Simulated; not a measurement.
# LiTaS3 (model cell, started as cubic perovskite with Ta in the octahedra): phonon inputs changed

Aim: a phonon run on LiTaS3 (model cell, started as cubic perovskite with Ta in the octahedra) at the usual settings, then tests of other inputs against it.

Main program and level: unnamed code; DFT PBEsol, scalar-relativistic, plane waves, PAW; PAW set soft_1.

Report form: the programs' logs are mostly left out.

The structure was built from a prototype and need not be the compound's stable phase.

### Step 1. The starting structure

The structure is cubic, space group Pm-3m (No. 221). The conventional cell has a = 4.770 Å, b = 4.770 Å, c = 4.770 Å, α = 90.00°, β = 90.00°, γ = 90.00°. Li has 12 S at 3.37 Å nearest. Ta has 6 S at 2.39 Å nearest. S has 2 Ta at 2.39 Å nearest. Farther neighbours and most contacts between anions are not listed.

### Step 2. Modes at Γ

The cell comes from relaxations at this level that are not shown. The zone centre comes first: it holds the modes that light can see, as far as symmetry allows. No field response is asked, since the mesh shows no gap.

Input file input.yaml:

```yaml
crystal:
  lattice:
    - [4.7703316616, 0.0, 0.0]
    - [0.0, 4.7703316616, 0.0]
    - [0.0, 0.0, 4.7703316616]
  atoms:
    - { symbol: Li, position: [0.0, 0.0, 0.0] }
    - { symbol: Ta, position: [0.5, 0.5, 0.5] }
    - { symbol: S, position: [0.5, 0.5, 0.0] }
    - { symbol: S, position: [0.5, 0.0, 0.5] }
    - { symbol: S, position: [0.0, 0.5, 0.5] }
kpoints:
  mp_grid: { grid: [8, 8, 8] }
hamiltonian:
  xc: pbesol
  pseudopotentials: { kind: paw, paw: { folder: soft_1 }, xc_functional: pbe }
scf:
  occupations: { method: methfessel_paxton, width: 0.2 }
output:
  eigenvalues: true
phonons:
  method: dfpt
```

Command:

```console
dft run input.yaml --threads 8 --pin off --max-ram 16384MiB --backend cpu --events-out ev --progress --plain --runs-dir out
```

It took 16 s on 8 threads of Arm Neoverse V2, shared host; peak memory 1.2 GiB; 1.9 min of CPU time.

This step gave:

| Quantity | Value |
| --- | --- |
| volume per atom | 21.71 Å³ |
| gap on the k-mesh | 0 eV |
| sum-rule residual before enforcement | 4.98e-5 eV/Å² |
| point group | m-3m |
| highest optical mode at the zone centre (no LO-TO term) | 363.1 cm⁻¹ |
| lowest optical zone-centre mode | -176.6 cm⁻¹ |

Patterns of degenerate modes are one choice out of their space. The modes at Γ (shares of kinetic energy by element, %) (negative means imaginary):

| mode | frequency (cm⁻¹) | symmetry | Li % | Ta % | S % |
| --- | --- | --- | --- | --- | --- |
| 1 | -176.6 | T1u | 95 | 0 | 5 |
| 2 | -176.6 | T1u | 95 | 0 | 5 |
| 3 | -176.6 | T1u | 95 | 0 | 5 |
| 4 | 0.0 | acoustic | 2 | 64 | 34 |
| 5 | 0.0 | acoustic | 2 | 64 | 34 |
| 6 | 0.0 | acoustic | 2 | 64 | 34 |
| 7 | 40.4 | T1u | 3 | 34 | 64 |
| 8 | 40.4 | T1u | 3 | 34 | 64 |
| 9 | 40.4 | T1u | 3 | 34 | 64 |
| 10 | 56.9 | T2u | 0 | 0 | 100 |
| 11 | 56.9 | T2u | 0 | 0 | 100 |
| 12 | 56.9 | T2u | 0 | 0 | 100 |
| 13 | 363.1 | T1u | 0 | 3 | 97 |
| 14 | 363.1 | T1u | 0 | 3 | 97 |
| 15 | 363.1 | T1u | 0 | 3 | 97 |

Displacements in mode 1 (-176.6 cm⁻¹), the largest set to 1:
```
Li1  0.00 -0.42  1.00
Ta2  0.00  0.00 -0.01
S3   0.00  0.03 -0.04
S4   0.00  0.02 -0.07
S5   0.00  0.03 -0.07
```

Displacements in mode 13 (363.1 cm⁻¹), the largest set to 1:
```
Li1  0.00 -0.01 -0.02
Ta2  0.00 -0.04 -0.07
S3   0.00 -0.16  1.00
S4   0.00  0.56 -0.29
S5   0.00 -0.16 -0.29
```

Before it was imposed, the acoustic sum rule was missed by 5.0e-5 eV/Å². Small misses are needed for a sound result but don't prove that mesh and cutoff are converged. The lowest optical mode is imaginary, 176.6i cm⁻¹, so the energy falls along it.

### Step 3. Response at finite wavevector

Stability and thermal properties need the whole zone. Linear response on a 2×2×2 q mesh gives force constants as far as a supercell of that size would.

Edit input.yaml of step 2 so:

```diff
@@ -22 +22,8 @@
   method: dfpt
+  qmesh: [2, 2, 2]
+  temperatures: { t_max: 1000, t_step: 50 }
+  qpath:
+    path:
+      - [[0.0, 0.0, 0.0], [0.0, 0.5, 0.0], [0.5, 0.5, 0.0], [0.0, 0.0, 0.0], [0.5, 0.5, 0.5], [0.0, 0.5, 0.0]]
+      - [[0.5, 0.5, 0.5], [0.5, 0.5, 0.0]]
+    npoints: 10
```

The job ended after 66 s (8 threads; peak memory 1.1 GiB; 8.2 min of CPU time).

Numbers from this step:

```
sum-rule residual before enforcement                    : 2.98e-5 eV/Å²
lowest frequency on the path                            : -176.6 cm⁻¹
highest frequency on the path or at a solved wavevector : 516.2 cm⁻¹
lowest mode on the q mesh (acoustic modes at Γ apart)   : -176.6 cm⁻¹
```

Frequencies (cm⁻¹) solved at each irreducible wavevector; negative means imaginary. Frequencies by wavevector, by row:

| q in reciprocal lattice units | star | mode 1 | mode 2 | mode 3 | mode 4 | mode 13 | mode 14 | mode 15 |
| --- | --- | --- | --- | --- | --- | --- | --- | --- |
| 0 0 0 | 1 | -176.6 | -176.6 | -176.6 | 0 | 363.1 | 363.1 | 363.1 |
| 0 0 -0.5 | 3 | -169.7 | -169.7 | -134.7 | -25.4 | 360.1 | 360.1 | 456.9 |
| 0 -0.5 -0.5 | 3 | -164.4 | -164.4 | -159.5 | -130.8 | 204.7 | 357.5 | 490.9 |
| -0.5 -0.5 -0.5 | 1 | -167.5 | -167.5 | -167.5 | -142.8 | 202.9 | 202.9 | 516.2 |

Symmetry leaves 4 wavevectors to solve. The lowest mode among them, the acoustic zeros apart, lies at Γ and is imaginary, 176.6i cm⁻¹, so the energy falls along it.

### Step 4. Test: SCF threshold 0.001 eV

The change under test: SCF threshold 0.001 eV. Left out, the threshold of a response run is 1e-10 eV or tighter, since second derivatives need a tighter ground state than energies do; the typed value is looser. Against the base run the input also has a cap on SCF iterations.

Edit input.yaml of step 3 so:

```diff
@@ -18,2 +18,4 @@
   occupations: { method: methfessel_paxton, width: 0.2 }
+  max_iter: 60
+  convergence: { dr2_threshold: 0.001 }
 output:
```

Wall time 69 s (8 threads); peak memory 1.1 GiB; 8.6 min of CPU time.

This step gave:

```yaml
sum_rule_residual_before_enforcement: 0.01473 eV/Å²
```

Frequencies (cm⁻¹) solved at each irreducible wavevector; negative means imaginary. Frequencies by wavevector, by row:

| q in reciprocal lattice units | star | mode 1 | mode 2 | mode 3 | mode 4 | mode 13 | mode 14 | mode 15 |
| --- | --- | --- | --- | --- | --- | --- | --- | --- |
| 0 0 0 | 1 | -176.6 | -176.6 | -176.6 | 0 | 363.1 | 363.1 | 363.1 |
| 0 0 -0.5 | 3 | -169.6 | -169.6 | -134.7 | -25.4 | 360.1 | 360.1 | 456.9 |
| 0 -0.5 -0.5 | 3 | -164.3 | -164.3 | -159.5 | -130.8 | 204.7 | 357.5 | 490.9 |
| -0.5 -0.5 -0.5 | 1 | -167.5 | -167.5 | -167.5 | -142.6 | 202.9 | 202.9 | 516.2 |

Patterns of degenerate modes are one choice out of their space. Modes at Γ, with each element's share of the kinetic energy (negative means imaginary):

(Unchanged from step 2.)

With SCF threshold 0.001 eV the modes on the same q mesh, paired by rank, move by up to 0.2 cm⁻¹. The program converged the ground state far past the typed threshold, as a response run does, so the frequencies hardly move; the sum-rule residuals can still show it.

### Step 5. Test: Gaussian smearing 0.3 eV

The change under test: Gaussian smearing 0.3 eV. Smearing changes how the states near the Fermi level or the gap screen a displacement.

Edit input.yaml of step 4 so:

```diff
@@ -17,5 +17,3 @@
 scf:
-  occupations: { method: methfessel_paxton, width: 0.2 }
-  max_iter: 60
-  convergence: { dr2_threshold: 0.001 }
+  occupations: { method: gaussian, width: 0.3 }
 output:
```

Wall time 78 s (8 threads); peak memory 1.1 GiB; 9.7 min of CPU time.

Numbers from this step:

- sum-rule residual before enforcement: 5.69e-5 eV/Å²
- lowest frequency on the path: -176.2 cm⁻¹
- highest frequency on the path or at a solved wavevector: 514.7 cm⁻¹
- highest optical mode at the zone centre (no LO-TO term): 366.7 cm⁻¹
- lowest optical zone-centre mode: -176.2 cm⁻¹
- lowest mode on the q mesh (acoustic modes at Γ apart): -176.2 cm⁻¹

Frequencies (cm⁻¹) solved at each irreducible wavevector; negative means imaginary. Frequencies by wavevector, by row:

| q in reciprocal lattice units | star | mode 1 | mode 2 | mode 3 | mode 4 | mode 13 | mode 14 | mode 15 |
| --- | --- | --- | --- | --- | --- | --- | --- | --- |
| 0 0 0 | 1 | -176.2 | -176.2 | -176.2 | 0 | 366.7 | 366.7 | 366.7 |
| 0 0 -0.5 | 3 | -169.2 | -169.2 | -134 | -22.5 | 363.1 | 363.1 | 450.7 |
| 0 -0.5 -0.5 | 3 | -163.3 | -163.3 | -159.3 | -125 | 284.2 | 359.8 | 486.4 |
| -0.5 -0.5 -0.5 | 1 | -167.2 | -167.2 | -167.2 | -123.4 | 206.5 | 206.5 | 514.7 |

Patterns of degenerate modes are one choice out of their space. The modes at Γ (shares of kinetic energy by element, %) (negative means imaginary):

| mode | frequency (cm⁻¹) | symmetry | Li % | Ta % | S % |
| --- | --- | --- | --- | --- | --- |
| 1 | -176.2 | T1u | 95 | 0 | 5 |
| 2 | -176.2 | T1u | 95 | 0 | 5 |
| 3 | -176.2 | T1u | 95 | 0 | 5 |
| 4 | 0.0 | acoustic | 2 | 64 | 34 |
| 5 | 0.0 | acoustic | 2 | 64 | 34 |
| 6 | 0.0 | acoustic | 2 | 64 | 34 |
| 7 | 69.8 | T2u | 0 | 0 | 100 |
| 8 | 69.8 | T2u | 0 | 0 | 100 |
| 9 | 69.8 | T2u | 0 | 0 | 100 |
| 10 | 71.3 | T1u | 2 | 33 | 65 |
| 11 | 71.3 | T1u | 2 | 33 | 65 |
| 12 | 71.3 | T1u | 2 | 33 | 65 |
| 13 | 366.7 | T1u | 0 | 3 | 97 |
| 14 | 366.7 | T1u | 0 | 3 | 97 |
| 15 | 366.7 | T1u | 0 | 3 | 97 |

With Gaussian smearing 0.3 eV the modes on the same q mesh, paired by rank, move by up to 296.0 cm⁻¹.

### Step 6. What came out

- highest optical mode at the zone centre (no LO-TO term), base: 363 cm⁻¹
- lowest optical zone-centre mode, base: -177 cm⁻¹
- highest optical mode at the zone centre (no LO-TO term), SCF threshold 0.001 eV: 363 cm⁻¹
- lowest optical zone-centre mode, SCF threshold 0.001 eV: -177 cm⁻¹
- highest optical mode at the zone centre (no LO-TO term), Gaussian smearing 0.3 eV: 367 cm⁻¹
- lowest optical zone-centre mode, Gaussian smearing 0.3 eV: -176 cm⁻¹

**Reading.** Of the tests that ran, the largest move (296.0 cm⁻¹) comes with Gaussian smearing 0.3 eV. With SCF threshold 0.001 eV the modes on the same q mesh, paired by rank, move by up to 0.2 cm⁻¹. The program converged the ground state far past the typed threshold, as a response run does, so the frequencies hardly move; the sum-rule residuals can still show it. With Gaussian smearing 0.3 eV the modes on the same q mesh, paired by rank, move by up to 296.0 cm⁻¹. The base run itself has imaginary modes: it ran to its end, but the structure is not a minimum. With no gap, or one that is small against the smearing, the frequencies hang on the k mesh and the smearing, most of all near Kohn anomalies. Spin-orbit coupling is left out, which can matter for the heavy elements here. The PAW files were made for PBE and serve the other functionals too. A phonon run warned that its eigensolver left some bands unconverged in a pass. The starting cell was built on a prototype and not taken from a measurement, so the phase need not exist. These are harmonic frequencies at zero temperature: anharmonic shifts, linewidths and thermal expansion are left out.

[Logs are printed without paths, hosts, clocks, repeated set-up lines and the standing remarks that a program may print on its own settings, such as how far it seeks lower states.]

[Hosts, paths, dates, database ids (printed as entryN), source tags and the programs' standing remarks are cut or masked in the printed files.]
